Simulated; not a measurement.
# Simulated STM of Pb(111)-(2x2)-P, fcc site, part 3 of 3

Aim: Tersoff-Hamann images and vacuum spectra of Pb(111)-(2x2)-P, fcc site.

Plane-wave DFT, LDA, built-in PAW (the session's first sound run).

So far, work function, upper face (eV): step 2 (relaxation) 4.94.

**3. Images and spectra (continued)**

Level of this step: plane-wave DFT, LDA, built-in PAW; Tersoff-Hamann images.

Band density in the ca plane at fractional y = 0.167, with atoms of Pb and P within 0.2 Å of it.

Values in units of 1e-2 Å⁻³, 10 rows by 16 columns, each cell a mean:
```
0.8 0.7 0.5 0.5 1.0 0.8 0.9 0.8 0.6 0.4 0.1 0.0 0.0 0.0 0.0 0.0
0.7 0.8 0.6 0.5 1.0 0.7 0.8 1.2 0.6 0.1 0.0 0.0 0.0 0.0 0.0 0.0
0.6 0.8 0.7 0.4 0.7 0.5 0.5 1.0 0.6 0.1 0.0 0.0 0.0 0.0 0.0 0.0
0.7 0.8 0.7 0.4 0.6 0.4 0.4 1.0 0.6 0.1 0.0 0.0 0.0 0.0 0.0 0.0
0.6 0.8 0.7 0.5 0.9 0.6 0.7 1.2 0.6 0.1 0.0 0.0 0.0 0.0 0.0 0.0
0.7 0.6 0.5 0.5 1.0 0.8 0.9 1.0 0.5 0.2 0.0 0.0 0.0 0.0 0.0 0.0
0.9 0.8 0.8 0.5 0.8 0.7 0.7 0.6 1.2 1.1 0.2 0.0 0.0 0.0 0.0 0.0
0.8 0.8 1.0 0.6 0.4 0.4 0.3 0.5 2.0 2.0 0.4 0.0 0.0 0.0 0.0 0.0
0.8 1.0 1.1 0.7 0.4 0.3 0.3 0.4 1.7 1.5 0.5 0.0 0.0 0.0 0.0 0.0
0.9 0.7 0.9 0.6 0.7 0.6 0.5 0.5 1.7 1.8 0.3 0.0 0.0 0.0 0.0 0.0
```
Columns run along c (16.0 Å, from fractional 0.36 to 0.95 of the cell), rows up along a (7.0 Å). Atoms in or near the plane, at fractional coordinates: Pb at (0.42, 0.17), Pb at (0.42, 0.67), P at (0.68, 0.17).

Band density in the ca plane at fractional y = 0.167, with atoms of Pb and P within 0.2 Å of it.

Values in Å⁻³, 10 rows by 16 columns, each cell a mean:
```
0.02 0.02 0.01 0.01 0.03 0.02 0.03 0.02 0.02 0.01 0.00 0.00 0.00 0.00 0.00 0.00
0.02 0.02 0.02 0.01 0.03 0.02 0.02 0.02 0.01 0.00 0.00 0.00 0.00 0.00 0.00 0.00
0.01 0.02 0.02 0.01 0.02 0.01 0.01 0.02 0.01 0.00 0.00 0.00 0.00 0.00 0.00 0.00
0.01 0.02 0.02 0.01 0.01 0.01 0.01 0.02 0.01 0.00 0.00 0.00 0.00 0.00 0.00 0.00
0.02 0.02 0.02 0.01 0.02 0.02 0.02 0.02 0.01 0.00 0.00 0.00 0.00 0.00 0.00 0.00
0.02 0.02 0.01 0.02 0.03 0.02 0.03 0.02 0.02 0.01 0.00 0.00 0.00 0.00 0.00 0.00
0.02 0.02 0.02 0.01 0.02 0.02 0.02 0.02 0.04 0.04 0.01 0.00 0.00 0.00 0.00 0.00
0.01 0.02 0.02 0.01 0.01 0.01 0.01 0.02 0.08 0.10 0.03 0.00 0.00 0.00 0.00 0.00
0.01 0.02 0.02 0.01 0.01 0.01 0.01 0.02 0.08 0.10 0.04 0.00 0.00 0.00 0.00 0.00
0.02 0.02 0.02 0.01 0.02 0.02 0.02 0.02 0.06 0.07 0.02 0.00 0.00 0.00 0.00 0.00
```
Columns run along c (16.0 Å, from fractional 0.36 to 0.95 of the cell), rows up along a (7.0 Å). Atoms in or near the plane, at fractional coordinates: Pb at (0.42, 0.17), Pb at (0.42, 0.67), P at (0.68, 0.17).

By hand: a state at energy E under a flat barrier decays with κ = 0.512 √(barrier in eV) Å⁻¹. For the window at +0.1 V the mean barrier is 4.91 − (+0.05) = 4.86 eV, so κ = 1.13 Å⁻¹ for states at the zone centre; the fit gives 1.25 Å⁻¹. It is larger, as for states with momentum along the surface, which decay faster.

Over the biases and setpoints the corrugation runs from 0.78 to 1.4 Å.

**4. The same run with other settings**

A run with a changed input: it repeats the earlier run that gave the images with kpoints.mp_grid.grid from [12, 12, 1] to [3, 3, 1]; its output block differs too.

input.yaml reads:

```yaml
crystal:
  lattice:
    - [7.0003571337, 0.0, 0.0]
    - [3.5001785669, 6.0624871134, 0.0]
    - [0.0, 0.0, 27.17776683]
  atoms:
    - { symbol: Pb, position: [0.0, 0.0, 0.3127556452] }
    - { symbol: Pb, position: [0.0, 0.5, 0.3127556452] }
    - { symbol: Pb, position: [0.5, 0.0, 0.3127556452] }
    - { symbol: Pb, position: [0.5, 0.5, 0.3127556452] }
    - { symbol: Pb, position: [0.1666666667, 0.1666666667, 0.4179108572] }
    - { symbol: Pb, position: [0.1666666667, 0.6666666667, 0.4179108572] }
    - { symbol: Pb, position: [0.6666666667, 0.1666666667, 0.4179108572] }
    - { symbol: Pb, position: [0.6666666667, 0.6666666667, 0.4179108572] }
    - { symbol: Pb, position: [0.3341138418, 0.3341138418, 0.5221631008] }
    - { symbol: Pb, position: [0.3341138418, 0.8317723164, 0.5221631008] }
    - { symbol: Pb, position: [0.8317723164, 0.3341138418, 0.5221631008] }
    - { symbol: Pb, position: [0.8333333333, 0.8333333333, 0.5131434334] }
    - { symbol: Pb, position: [-0.0047646317, -0.0047646317, 0.6233809203] }
    - { symbol: Pb, position: [-0.0047646317, 0.5095292634, 0.6233809203] }
    - { symbol: Pb, position: [0.5095292634, -0.0047646317, 0.6233809203] }
    - { symbol: Pb, position: [0.5, 0.5, 0.6192452985] }
    - { symbol: P, position: [0.1666666667, 0.1666666667, 0.6831840984] }
kpoints:
  mp_grid: { grid: [3, 3, 1] }
hamiltonian:
  xc: lda
scf:
  occupations: { method: fermi_dirac, width: 0.05 }
  convergence: { dr2_threshold: 1.0e-09 }
  n_extra_bands: 33
efield:
  axis: 3
  dipole_correction: true
  ramp_position: 0.97
  ramp_width: 0.06
output:
  band_densities: [{ e_range: [-0.5, 0] }, { e_range: [0, 0.5] }]
  write_potential: true
  write_density: true
  volumetric_format: npy
```

Run with:

```
dft run input.yaml --threads 4 --pin off --max-ram 12288MiB --backend cpu --events-out ev --progress --plain --runs-dir out
```

Numbers of over 12 decimals in the logs are rounded to 6 here.

Output:

```text
[...]
Crystal: 17 atoms, lattice volume = 1153.413 Å³
Basis set: ecut = 420 eV, 22465 PW (Γ)
Bands: 148, of which v1, the nominal top of the filled ones, is band 115 counted from 1 (114 counted from 0)
Symmetry: 6 space group operations
[...]
k-points: 3 of 9 (time reversal used)
[...]
SCF iter   1: F=—  HF=-186360.417584 eV  |F-HF|=—  |Δ(HF+E_count)|=         —  Δρ=3.73e-3  dr2=7.91e-1  ethr=1.77e-3  p=-0.204 e·Å  D=-3.21e-2 V/Å  ΔV_dip=0.87 eV  dr2_dipole=2.34e-1  V_vac-E_F(+/−)=4.92/4.05 eV  ⟨swp⟩=8.3  Hψ=2005  notcnv=0  defer=29
[...]
SCF iter  10: F=-186360.347622 eV  HF=-186360.347622 eV  |F-HF|=4.66e-10  |Δ(HF+E_count)|=  6.69e-10  Δρ=1.89e-7  dr2=8.09e-10  ethr=1.00e-12  p=-0.181 e·Å  D=-2.84e-2 V/Å  ΔV_dip=0.77 eV  dr2_dipole=7.07e-12  V_vac-E_F(+/−)=4.84/4.07 eV  ⟨swp⟩=16.0  Hψ=3100  notcnv=0
SCF 1 converged in 10 iterations: F = -186360.347622 eV  dr2 = 8.09e-10
[...]
SCF converged after 10 iterations
Free energy (F): -186360.347622 eV
[...]
Internal energy: -186360.272412 eV  (E = F + TS)
E sigma→0 (E₀):  -186360.310017 eV
Entropy (-TS):   -0.075210 eV (-4.424 meV/atom)
Fermi energy:    2.075723 eV
Dipole field:    D = -0.028400 V/Å  (p = -0.181027 e·Å, saw-weighted, corrected)
Work function:   Φ+ = 4.8394 eV   Φ− = 4.0675 eV
[...]
--- Band table (eV) ---
  k-point 0: bands = [... 111 lower, 1.1519, 1.1519, 2.7238, 2.8686, 3.0799, 3.0799, 3.3136, 3.6111, ... 29 higher]
  k-point 1: bands = [... 111 lower, 1.2554, 1.4536, 1.7936, 2.0526, 2.2746, 2.5825, 2.7144, 2.8307, ... 29 higher]
  k-point 2: bands = [... 111 lower, 1.5737, 1.8353, 1.8519, 2.0125, 2.1994, 2.2594, 2.4107, 2.5547, ... 29 higher]
--- Band densities, each state counted as filled ---
  window                                       electrons  max residual (eV)  cut levels
  e_range: [-0.5, 0]                            4.000000             1.3e-6           0
  e_range: [0, 0.5]                             3.111111             5.2e-5           0
```

Run time: 14 s. Hardware: 4 threads of Intel Xeon Platinum 8488C (Sapphire Rapids), shared host; peak memory 2.4 GiB; 54 s of CPU time.

| quantity | this run | earlier run | difference |
| --- | --- | --- | --- |
| work function, upper face (eV) | 4.839 | 4.909 | -0.069 |
| work function, lower face (eV) | 4.068 | 4.106 | -0.038 |
| dipole along the normal (e·Å) | -0.1810 | -0.1884 | 0.0073 |
| decay constant at -0.5 V (Å⁻¹) | 1.313 | 1.293 | 0.020 |
| corrugation at -0.5 V, setpoint from 3.5 Å (Å) | 0.8721 | 1.036 | -0.16 |
| decay constant at +0.5 V (Å⁻¹) | 1.194 | 1.233 | -0.038 |
| corrugation at +0.5 V, setpoint from 3.5 Å (Å) | 1.621 | 1.141 | 0.48 |

What moves beyond 0.01 in its unit (for the dipole 0.5 % and 5e-5 e·Å, for corrugations under 0.1 Å a tenth of their size): corrugation at +0.5 V, setpoint from 3.5 Å (+0.48 Å), corrugation at -0.5 V, setpoint from 3.5 Å (-0.164 Å), dipole along the normal (+0.00734 e·Å), work function, upper face (-0.0695 eV) and work function, lower face (-0.0382 eV), among others.

The change shows in the results, which are not taken further.

**5. A changed input**

This step: plane-wave DFT, LDA, built-in PAW; Tersoff-Hamann images, but for the change named below.

Another changed input: it repeats the earlier run that gave the images with hamiltonian.xc from lda to pbesol and hamiltonian.dispersion to d3bj; its output block differs too.

Changes to input.yaml since step 4:

```diff
@@ -24,5 +24,6 @@
 kpoints:
-  mp_grid: { grid: [3, 3, 1] }
+  mp_grid: { grid: [12, 12, 1] }
 hamiltonian:
-  xc: lda
+  xc: pbesol
+  dispersion: d3bj
 scf:
```

Output:

```text
[...]
Crystal: 17 atoms, lattice volume = 1153.413 Å³
Basis set: ecut = 420 eV, 22465 PW (Γ)
Bands: 148, of which v1, the nominal top of the filled ones, is band 115 counted from 1 (114 counted from 0)
Symmetry: 6 space group operations
[...]
k-points: 19 of 144 (time reversal used)
[...]
SCF iter   1: F=—  HF=-188822.208492 eV  |F-HF|=—  |Δ(HF+E_count)|=         —  Δρ=2.02e-3  dr2=6.13e-1  ethr=1.77e-3  p=-0.204 e·Å  D=-3.21e-2 V/Å  ΔV_dip=0.87 eV  dr2_dipole=2.44e-1  V_vac-E_F(+/−)=4.79/3.91 eV  ⟨swp⟩=8.3  Hψ=12587  notcnv=0  defer=235
[...]
SCF iter   9: F=-188822.167913 eV  HF=-188822.167913 eV  |F-HF|=2.04e-10  |Δ(HF+E_count)|=   7.57e-9  Δρ=1.97e-7  dr2=8.25e-10  ethr=1.00e-12  p=-0.195 e·Å  D=-3.05e-2 V/Å  ΔV_dip=0.83 eV  dr2_dipole=1.10e-10  V_vac-E_F(+/−)=4.72/3.89 eV  ⟨swp⟩=17.7  Hψ=17786  notcnv=0
SCF 1 converged in 9 iterations: F = -188822.167913 eV  dr2 = 8.25e-10
[...]
SCF converged after 9 iterations
Free energy (F): -188822.167913 eV
[...]
Internal energy: -188822.106018 eV  (E = F + TS)
E sigma→0 (E₀):  -188822.136966 eV
Entropy (-TS):   -0.061895 eV (-3.641 meV/atom)
Fermi energy:    2.210202 eV
Dipole field:    D = -0.030540 V/Å  (p = -0.194666 e·Å, saw-weighted, corrected)
Work function:   Φ+ = 4.7208 eV   Φ− = 3.8908 eV
[...]
--- Band table (eV; the first three rows and the last of 19) ---
  k-point 0: bands = [... 111 lower, 1.3415, 1.3415, 2.9309, 3.0483, 3.2755, 3.2755, 3.5410, 3.8160, ... 29 higher]
  k-point 1: bands = [... 111 lower, 1.3320, 1.3413, 2.7260, 2.9184, 3.1948, 3.3489, 3.5804, 3.8649, ... 29 higher]
  k-point 2: bands = [... 111 lower, 1.3043, 1.3538, 2.3227, 2.7662, 3.0009, 3.3183, 3.6361, 3.6744, ... 29 higher]
  k-point 18: bands = [... 111 lower, 1.7851, 2.0290, 2.0673, 2.2242, 2.3963, 2.4947, 2.6422, 2.7760, ... 29 higher]
--- Band densities, each state counted as filled ---
  window                                       electrons  max residual (eV)  cut levels
  e_range: [-0.5, 0]                            4.208333             3.8e-6           0
  e_range: [0, 0.5]                             3.611111             1.4e-4           0
```

It took 85 s on 4 threads; peak memory 5.3 GiB; 5.6 min of CPU time.

This step gave:

* energy at zero smearing: -188822.1370 eV
* work function, upper face: 4.721 eV
* work function, lower face: 3.891 eV
* dipole along the normal: -0.1947 e·Å
* decay constant at -0.5 V: 1.266 Å⁻¹
* decay constant at +0.5 V: 1.208 Å⁻¹
* step between the vacuum levels: 0.8300 eV

Tip height over the top atom over a1 and a2. Constant current at the density 2.365e-06 e/Å^3, sample bias -0.5 V.

Values in Å, 12 rows by 16 columns, each cell a mean:
```
3.40 3.54 3.67 3.73 3.77 3.76 3.71 3.63 3.49 3.35 3.17 3.06 3.00 3.01 3.10 3.22
3.16 3.27 3.40 3.49 3.55 3.57 3.55 3.50 3.39 3.28 3.14 3.06 2.99 2.98 3.00 3.05
3.02 3.05 3.13 3.20 3.27 3.31 3.31 3.29 3.22 3.15 3.07 3.02 2.99 2.99 2.99 2.99
3.04 3.02 3.00 3.00 3.03 3.06 3.08 3.08 3.05 3.02 2.99 2.99 3.02 3.05 3.07 3.07
3.23 3.18 3.09 3.02 2.97 2.96 2.97 2.97 2.97 2.96 2.97 3.01 3.10 3.17 3.24 3.26
3.49 3.45 3.36 3.25 3.10 3.01 2.96 2.96 2.96 2.96 2.98 3.06 3.20 3.32 3.43 3.48
3.69 3.69 3.63 3.53 3.37 3.22 3.06 2.98 2.96 2.96 3.00 3.09 3.27 3.42 3.57 3.65
3.83 3.85 3.83 3.77 3.64 3.49 3.27 3.11 2.98 2.96 2.99 3.09 3.29 3.47 3.65 3.76
3.89 3.94 3.95 3.91 3.82 3.71 3.52 3.33 3.10 2.99 2.97 3.05 3.25 3.45 3.66 3.79
3.88 3.95 3.99 3.98 3.93 3.84 3.69 3.53 3.29 3.11 2.99 3.01 3.17 3.36 3.59 3.74
3.79 3.89 3.96 3.98 3.95 3.90 3.78 3.65 3.43 3.25 3.06 3.00 3.07 3.23 3.46 3.63
3.63 3.75 3.85 3.89 3.90 3.87 3.79 3.68 3.50 3.33 3.14 3.03 3.01 3.09 3.27 3.44
```
Columns: a1 from 0 to 0.958; rows upwards: a2 from 0 to 0.958.

Tip height over the top atom over a1 and a2. Constant current at the density 2.441e-06 e/Å^3, sample bias +0.5 V.

Values in Å, 12 rows by 16 columns, each cell a mean:
```
3.46 3.57 3.68 3.73 3.76 3.75 3.71 3.65 3.53 3.42 3.26 3.14 3.07 3.08 3.19 3.31
3.25 3.35 3.46 3.53 3.58 3.60 3.58 3.54 3.45 3.36 3.24 3.14 3.06 3.04 3.07 3.13
3.11 3.15 3.23 3.28 3.34 3.37 3.37 3.35 3.30 3.25 3.17 3.12 3.07 3.06 3.06 3.07
3.14 3.12 3.10 3.09 3.10 3.11 3.11 3.11 3.10 3.09 3.08 3.09 3.12 3.14 3.16 3.16
3.32 3.28 3.19 3.11 3.01 2.95 2.90 2.89 2.90 2.93 3.01 3.09 3.20 3.27 3.32 3.34
3.53 3.50 3.42 3.33 3.17 3.03 2.88 2.81 2.80 2.84 2.98 3.11 3.28 3.39 3.48 3.52
3.70 3.69 3.64 3.57 3.43 3.28 3.07 2.92 2.82 2.83 2.97 3.13 3.34 3.48 3.60 3.66
3.81 3.82 3.80 3.75 3.65 3.53 3.33 3.16 2.96 2.90 2.98 3.13 3.35 3.51 3.66 3.75
3.85 3.89 3.90 3.87 3.80 3.71 3.55 3.39 3.17 3.04 3.01 3.11 3.33 3.49 3.67 3.77
3.85 3.90 3.93 3.92 3.88 3.82 3.69 3.56 3.36 3.20 3.08 3.10 3.26 3.42 3.62 3.74
3.78 3.85 3.91 3.92 3.90 3.86 3.77 3.66 3.49 3.33 3.16 3.10 3.17 3.31 3.51 3.65
3.65 3.74 3.82 3.86 3.86 3.84 3.77 3.69 3.54 3.41 3.23 3.13 3.11 3.19 3.35 3.50
```
Columns: a1 from 0 to 0.958; rows upwards: a2 from 0 to 0.958.

```
                                      quantity  this run  earlier run  difference
                work function, upper face (eV)     4.721        4.909       -0.19
                work function, lower face (eV)     3.891        4.106       -0.21
                 dipole along the normal (e·Å)   -0.1947      -0.1884     -0.0063
                decay constant at -0.5 V (Å⁻¹)     1.266        1.293      -0.027
corrugation at -0.5 V, setpoint from 3.5 Å (Å)     1.045        1.036      0.0095
                decay constant at +0.5 V (Å⁻¹)     1.208        1.233      -0.025
corrugation at +0.5 V, setpoint from 3.5 Å (Å)     1.155        1.141       0.014
```

What moves beyond 0.01 in its unit (for the dipole 0.5 % and 5e-5 e·Å, for corrugations under 0.1 Å a tenth of their size): work function, lower face (-0.215 eV), work function, upper face (-0.188 eV), dipole along the normal (-0.0063 e·Å), decay constant at -0.5 V (-0.0274 Å⁻¹) and decay constant at +0.5 V (-0.025 Å⁻¹), among others.

**6. Results**

- work function: 4.91 eV
- filled states, sample bias -0.1 V, setpoint the mean density at 3.5 Å: corrugation 0.78 Å, highest over P
- filled states, sample bias -0.5 V, setpoint the mean density at 3.5 Å: corrugation 1.0 Å, highest over P
- filled states, sample bias -1 V, setpoint the mean density at 3.5 Å: corrugation 1.4 Å, highest over P
- empty states, sample bias +0.1 V, setpoint the mean density at 3.5 Å: corrugation 1.3 Å, highest over P
- empty states, sample bias +0.5 V, setpoint the mean density at 3.5 Å: corrugation 1.1 Å, highest over P
- empty states, sample bias +1 V, setpoint the mean density at 3.5 Å: corrugation 1.00 Å, highest over P

In words: The bright spots lie over P in the filled states and over P in the empty states, with corrugations from 0.78 to 1.4 Å. Between 3 and 5 Å the density falls as exp(−2κz) with κ from 1.16 to 1.33 Å⁻¹, so the current drops by a factor of 10 to 14 per ångström. Windows of 0.1 eV or less hold few states of the mesh, so their images are sensitive to sampling. The Tersoff-Hamann model takes an s-wave tip and leaves out forces between tip and sample. The in-plane cell was held at the value typed in, not relaxed. Spin-orbit coupling is left out, which matters for the bands of elements this heavy.

[Logs are printed without paths, hosts, clocks, repeated set-up lines and the standing remarks that a program may print on its own settings, such as how far it seeks lower states.]

[Hosts, paths, dates, database ids (printed as entryN), source tags and the programs' standing remarks are cut or masked in the printed files.]
